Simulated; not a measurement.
# Structural relaxation of random alloy of the zinc-blende GaP-GaAs line, x = 0.375 (64 atoms), part 2 of 3

Aim: bring random alloy of the zinc-blende GaP-GaAs line, x = 0.375 (64 atoms) to a nearby minimum of the energy and see what moves.

Kohn-Sham DFT, PBE, PAW (set soft_2), plane waves.

The cell: 32 Ga, 20 P and 12 As. The host structure and its lattice constant were typed by rule, without a check against the phase diagram. Only the Γ point is sampled in the main run, in a cell whose shortest periodic width is 11 Å.

So far. Step 3 (Cell and atoms relaxed): The relaxation changed the energy by -16.9 meV/atom, and atoms moved by 0.062 Å r.m.s., 0.14 Å at most.

## 5. Single point at the relaxed geometry

One more single point at the end of the walk gives the fuller output and checks the residual forces.

Input file input.yaml:

```yaml
crystal:
  lattice:
    - [11.2032, -0.00194, 0.00107]
    - [-0.00194, 11.19973, 0.00042]
    - [0.00107, 0.00042, 11.2006]
  atoms:
    - { symbol: Ga, position: [0.00084, 0.99548, 0.0035] }
    - { symbol: P, position: [0.12282, 0.12365, 0.12431] }
    - { symbol: Ga, position: [0.99871, 0.25024, 0.24412] }
    - { symbol: As, position: [0.1248, 0.37778, 0.37415] }
    [... 54 atom lines left out ...]
    - { symbol: Ga, position: [0.50298, 0.75256, 0.75378] }
    - { symbol: P, position: [0.62844, 0.87477, 0.87634] }
    - { symbol: Ga, position: [0.75067, 0.50107, 0.75741] }
    - { symbol: P, position: [0.87599, 0.62582, 0.87744] }
    - { symbol: Ga, position: [0.75378, 0.75196, 0.49653] }
    - { symbol: P, position: [0.87497, 0.87249, 0.62522] }
kpoints:
  mp_grid: { grid: [1, 1, 1] }
hamiltonian:
  xc: pbe
scf:
  occupations: { method: fermi_dirac, width: 0.025 }
output:
  forces: true
  stress: true
  populations: true
  dos:
    method: { smearing: { sigma: 0.08 } }
    de: 0.05
    projected: { site_lists: { As: [As], Ga: [Ga], P: [P] } }
  eigenvalues: true
  write_density: true
  write_potential: true
  volumetric_format: npy
```

On the command line:

```
> dft run input.yaml --threads 4 --pin off --max-ram 8192MiB --backend cpu --events-out ev --progress --plain --runs-dir out
```

Numbers of over 12 decimals in the logs are rounded to 6 here.

The program printed:

```text
[...]
Crystal: 64 atoms, lattice volume = 1405.371 Å³
Basis set: ecut = 420 eV, 27609 PW (Γ), exchange–correlation on 150×150×150 points (8 copies of the dense FFT grid, shifted against one another)
Bands: 418, of which v1, the nominal top of the filled ones, is band 348 counted from 1 (347 counted from 0)
Symmetry: 1 space group operations
[...]
k-points: 1
[...]
SCF iter   1: F=—  HF=-194463.747657 eV  |F-HF|=—  |Δ(HF+E_count)|=         —  Δρ=1.79e-3  dr2=3.28e-2  ethr=1.77e-3  ⟨swp⟩=7.0  Hψ=1558  notcnv=0  defer=28
[...]
SCF iter   9: F=-194463.692595 eV  HF=-194463.692595 eV  |F-HF|=8.67e-9  |Δ(HF+E_count)|=   8.18e-9  Δρ=7.57e-7  dr2=9.53e-9  ethr=1.44e-11  ⟨swp⟩=21.0  Hψ=4415  notcnv=0
SCF 1 converged in 9 iterations: F = -194463.692595 eV  dr2 = 9.53e-9
[...]
SCF converged after 9 iterations
Free energy (F): -194463.692595 eV
[...]
Internal energy: -194463.692595 eV  (E = F + TS)
E sigma→0 (E₀):  -194463.692595 eV
Entropy (-TS):   -0.000000 eV (-0.000 meV/atom)
Fermi energy:    7.593672 eV
[...]
--- Forces (eV/Å), atoms counted from 1 ---
  atom   1  Ga    -0.00651099    -0.00112682     0.00211263
  atom   2  P     -0.00901285    -0.00110014     0.00254374
  atom   3  Ga    -0.00428189     0.00151407    -0.00925914
  atom   4  As    -0.00112285     0.00134420    -0.00303432
  atom   5  Ga    -0.00125706    -0.00009259     0.00129024
  atom   6  As    -0.00280104    -0.01184028    -0.01599988
  atom   7  Ga    -0.00280468     0.00796788    -0.00079075
  atom   8  As     0.00039358     0.00462173    -0.00352841
  atom   9  Ga    -0.00438374    -0.00797072    -0.00095261
  atom  10  As    -0.00822597     0.00382083    -0.00011559
  atom  11  Ga     0.00797666    -0.00063223     0.00013536
  atom  12  P      0.00881403    -0.00578178    -0.00292667
  atom  13  Ga    -0.00075301     0.00243985    -0.00493931
  atom  14  As     0.00490830    -0.00535356     0.00336660
[...]
atom  63  Ga    -0.00077668    -0.00258874     0.00253648
  atom  64  P     -0.00181587     0.00363703    -0.00241113
  max |Σ_I F_I| component: 2.06e-6 eV/Å
--- Stress (GPa, compression-positive) ---
       -0.016825       0.025967      -0.006953
        0.025967      -0.008000      -0.000692
       -0.006953      -0.000692      -0.015921
  P = ⅓ Tr σ = -0.0136 GPa (-0.136 kbar)
--- Band table (eV) ---
[...]
--- Löwdin populations: 64 sites ---
  site symbol       q [e]
     0     Ga     12.9212
     1      P      5.0284
     2     Ga     12.9190
[...]
63      P      5.0302
  spilling = 0.002030 (of n_electrons = 696.000000)
```

Elapsed: 98 s, on 4 threads of Intel Xeon at 2.50GHz (Skylake/Cascade Lake), shared host; peak memory 1.9 GiB; 2.8 min of CPU time.

The run gave:

```
free energy                                      : -194463.6926 eV
free energy per atom                             : -3038.4952 eV/atom
SCF cycles                                       : 9
pressure                                         : -0.01358 GPa
r.m.s. force component                           : 0.00606 eV/Å
longest force                                    : 0.0213 eV/Å
Fermi energy                                     : 7.594 eV
gap (highest filled to lowest empty level) : 0.9475 eV
spilling of the projection                       : 0.00203
```

Löwdin charges by element (they lack the spilled electrons, 0.022 e an atom on average):

```
element  coordination  atoms  mean charge (e)  spread    least     most
     As           all     12          -0.0453  0.0011  -0.0478  -0.0435
     Ga           all     32           0.0797   0.004   0.0729   0.0876
      P           all     20          -0.0297  0.0012  -0.0326  -0.0276
```

States in the cell by windows of 1 eV, zero at the Fermi level; the larger projections on atomic orbitals stand beside the total:

```
from (eV)  to (eV)  total   P p  Ga p  As p  Ga s  P s
      -10       -9    2.4   0.0   0.7   0.0   0.0  1.4
       -9       -8    0.0   0.0   0.0   0.0   0.0  0.0
       -8       -7    9.6   3.1   0.4   1.2   4.8  0.0
       -7       -6   18.3   5.0   1.5   2.9   8.4  0.2
       -6       -5   22.1   5.9   2.3   3.3   7.7  1.8
       -5       -4   13.3   4.6   0.9   1.6   3.6  1.5
       -4       -3   56.6  21.8  20.3  12.2   1.3  0.3
       -3       -2   23.1  11.4   6.8   4.7   0.0  0.0
       -2       -1   43.0  17.5  11.0  14.0   0.0  0.0
       -1        0    6.0   2.8   0.7   2.4   0.0  0.0
        0        1   10.7   0.6   2.2   0.3   4.0  2.0
        1        2   23.3   3.3   8.5   1.9   5.1  1.3
        2        3   33.7   5.4  10.6   3.1   6.6  2.8
        3        4   14.5   2.9   6.6   1.0   1.8  0.4
```

Between -26 and -10 eV lie 382 more states.

The stored curve holds about 576 of the 696 electrons; the rest, give or take the few that broadening carries across the Fermi level, lie in deeper levels below its range.

The levels nearest the highest filled one (over half full), pooled over k-points and spins:

```
level less the highest filled one (eV)  occupation
                                -0.980           2
                                -0.906           2
                                -0.873           2
                               -0.0273           2
                               -0.0039           2
                                     0           2
                                 0.948           0
                                  1.22           0
                                  1.23           0
                                  1.23           0
                                  1.24           0
                                  1.49           0
```

Valence density in the ac plane at fractional y = 0.123, with atoms of P and As within 0.2 Å of it. It is the smooth field of the valence electrons, not physical close to the nuclei.

Values in e/Å³, 13 rows by 16 columns, each cell a mean:
```
 0  0  0  0  0  1  1  0  0  0  0  0  0  1  1  0
 0  0  0  0  0  8 14  1  0  0  0  0  0  8 13  1
 0  0  0  0  0  1  1  0  0  0  0  0  0  1  1  0
 0  0  1  0  0  0  0  0  0  0  0  0  0  0  0  0
 0  7 12  1  0  0  0  0  0  1  0  0  0  0  0  0
 0  2  3  0  0  0  0  0  0  1  1  0  0  0  0  0
 0  0  0  0  0  0  0  0  0  0  0  0  0  0  0  0
 0  0  0  0  0  4  8  1  0  0  0  0  0  5  7  1
 0  0  0  0  0  5  8  1  0  0  0  0  0  5  8  1
 0  0  0  0  0  0  0  0  0  0  0  0  0  0  0  0
 0  1  1  0  0  0  0  0  0  1  1  0  0  0  0  0
 0  1  0  0  0  0  0  0  0  1  0  0  0  0  0  0
 0  0  0  0  0  0  0  0  0  0  0  0  0  0  0  0
```
Columns run along a (11.2 Å), rows up along c (11.2 Å). Atoms in or near the plane, at fractional coordinates: P at (0.12, 0.12), As at (0.38, 0.38), As at (0.12, 0.63), As at (0.38, 0.88), P at (0.63, 0.13), As at (0.87, 0.37), P at (0.63, 0.63), As at (0.87, 0.88).

Electrostatic potential energy in the ac plane at fractional y = 0.123, with atoms of P and As within 0.2 Å of it. With pseudopotentials it is smooth inside the atoms' cores, unlike the true potential.

Values in eV, 13 rows by 16 columns, each cell a mean:
```
  9  10  10   9   7  -1  -2   5   9  10  10  10   7  -1  -2   5
 10  11  11  10   3   1   7  -2  10  11  11  10   3   2   7  -2
  9  10  10   9   7  -1  -2   5   9  10  10  10   7  -1  -2   5
  8   3   1   7   9  10  10   9   9   4   2   8   9  10  10  10
  3   0   5  -1  10  11  11  10   5 -26 -31  -2  10  11  11  10
  6  -3  -2   3  10  10  11  10   7 -13 -18   3  10  10  11  10
  9   9   9   9   9   7   6   8   9   9   9   9   9   7   6   9
 10  11  11  10   5  -3   1   0   9  10  10  10   4  -2   0   1
 10  11  10  10   5  -2   1   0   9  10  11  10   4  -2   1   0
  9   9   9   9   8   6   6   8   9   9   9   9   8   6   5   8
  7 -12 -16   4   9  10  11  10   7 -12 -17   3   9  10  10  10
  4 -28 -31  -1  10  11  11  10   6 -26 -32  -4  10  11  11  10
  8   2   1   8   9  10  10   9   8   3   1   8   9  10  10   9
```
Columns run along a (11.2 Å; values clipped at the 3rd and 97th percentile), rows up along c (11.2 Å). Atoms in or near the plane, at fractional coordinates: P at (0.12, 0.12), As at (0.38, 0.38), As at (0.12, 0.63), As at (0.38, 0.88), P at (0.63, 0.13), As at (0.87, 0.37), P at (0.63, 0.63), As at (0.87, 0.88).

Mean Löwdin charges: As -0.05, Ga +0.08, P -0.03 e. Charges this small depend on the projection, at times even in sign.

Local excerpt of 8 atoms (numbers count through the whole input) about As8, picked at random; x, y, z are measured from there.

```
atom      x      y      z  distance (Å)  bonds  Löwdin charge (e)
 As8   0.00   0.00   0.00          0.00      4              -0.05
Ga49   1.46   1.40  -1.39          2.45      4               0.08
Ga21  -1.41   1.47   1.38          2.46      4               0.07
Ga35   1.46  -1.42   1.39          2.46      4               0.08
 Ga7  -1.47  -1.41  -1.40          2.47      4               0.08
As30  -0.02   2.78  -2.80          3.94      4              -0.05
 P36   2.79   0.00   2.79          3.95      4              -0.03
 P22  -0.01   2.79   2.80          3.95      4              -0.03
```

The column of bonds counts only the pairs Ga-P within 2.83 Å, Ga-As within 2.88 Å; other neighbours, such as metal atoms beside each other in a compound, aren't counted, and periodic images can show an atom twice.

## 6. K-mesh 2×2×2

Large cells are often run on few k-points; this run checks whether the reference had enough.

input.yaml: that of step 5 with these lines changed.

```diff
@@ -8,3 +8,3 @@
 kpoints:
-  mp_grid: { grid: [1, 1, 1] }
+  mp_grid: { grid: [2, 2, 2] }
 hamiltonian:
@@ -22,4 +22 @@
   eigenvalues: true
-  write_density: true
-  write_potential: true
-  volumetric_format: npy
```

The program printed:

```text
[...]
Crystal: 64 atoms, lattice volume = 1405.371 Å³
Basis set: ecut = 420 eV, 27609 PW (Γ), exchange–correlation on 150×150×150 points (8 copies of the dense FFT grid, shifted against one another)
Bands: 418, of which v1, the nominal top of the filled ones, is band 348 counted from 1 (347 counted from 0)
Symmetry: 1 space group operations
[...]
k-points: 8
[...]
SCF iter   1: F=—  HF=-194468.986438 eV  |F-HF|=—  |Δ(HF+E_count)|=         —  Δρ=1.51e-3  dr2=5.41e-2  ethr=1.77e-3  ⟨swp⟩=6.9  Hψ=12521  notcnv=0  defer=229
[...]
SCF iter   7: F=—  HF=-194468.930166 eV  |F-HF|=—  |Δ(HF+E_count)|=   4.48e-7  Δρ=5.48e-6  dr2=4.06e-7  ethr=7.65e-10  ⟨swp⟩=3.0  Hψ=5818  notcnv=0  defer=466
SCF iter   8: F=-194468.930167 eV  HF=-194468.930167 eV  |F-HF|=3.11e-9  |Δ(HF+E_count)|=   8.27e-7  Δρ=1.89e-6  dr2=3.98e-8  ethr=1.44e-11  ⟨swp⟩=12.0  Hψ=17947  notcnv=0
SCF 1 converged in 8 iterations: F = -194468.930167 eV  dr2 = 3.98e-8
[...]
SCF converged after 8 iterations
Free energy (F): -194468.930167 eV
[...]
Internal energy: -194468.930167 eV  (E = F + TS)
E sigma→0 (E₀):  -194468.930167 eV
Fermi energy:    7.550626 eV
[...]
Σ components = -194468.930167   (vs F -194468.930167, Δ=0.00e0)
--- Forces (eV/Å), atoms counted from 1 ---
  atom   1  Ga     0.00591064    -0.01707716     0.01669425
  atom   2  P     -0.00288555     0.00048538     0.00110897
  atom   3  Ga    -0.00417810     0.00307655    -0.03544700
  atom   4  As     0.00241014    -0.01036220     0.00167028
[...]
atom  64  P     -0.00454368     0.00843473    -0.00279572
  max |Σ_I F_I| component: 4.33e-6 eV/Å
--- Stress (GPa, compression-positive) ---
       -0.279332       0.026263      -0.006340
        0.026263      -0.272927       0.000137
       -0.006340       0.000137      -0.280954
  P = ⅓ Tr σ = -0.2777 GPa (-2.777 kbar)
--- Band table (eV; the first three rows and the last of 8) ---
[...]
--- Löwdin populations: 64 sites ---
  site symbol       q [e]
     0     Ga     12.9419
     1      P      5.0066
     2     Ga     12.9395
[...]
63      P      5.0087
  spilling = 0.002114 (of n_electrons = 696.000000)
```

Elapsed: 12 min, on 4 threads; peak memory 6.4 GiB.

The program notes that it cut back its work space to fit the memory limit.

Geometry and reference: those of the single point at the relaxed geometry.

Forces differ from those of the single point at the relaxed geometry by 11 meV/Å r.m.s.; the energy by -82 meV/atom, the pressure by -0.26 GPa and the gap by +0.014 eV. It took 12 min and 8 cycles; the reference's time can't be set against it, since the two runs asked for unlike analyses.

(Continued in part 3 of 3.)

[Logs are printed without paths, hosts, clocks, repeated set-up lines and the standing remarks that a program may print on its own settings, such as how far it seeks lower states.]

[Hosts, paths, dates, database ids (printed as entryN), source tags and the programs' standing remarks are cut or masked in the printed files.]
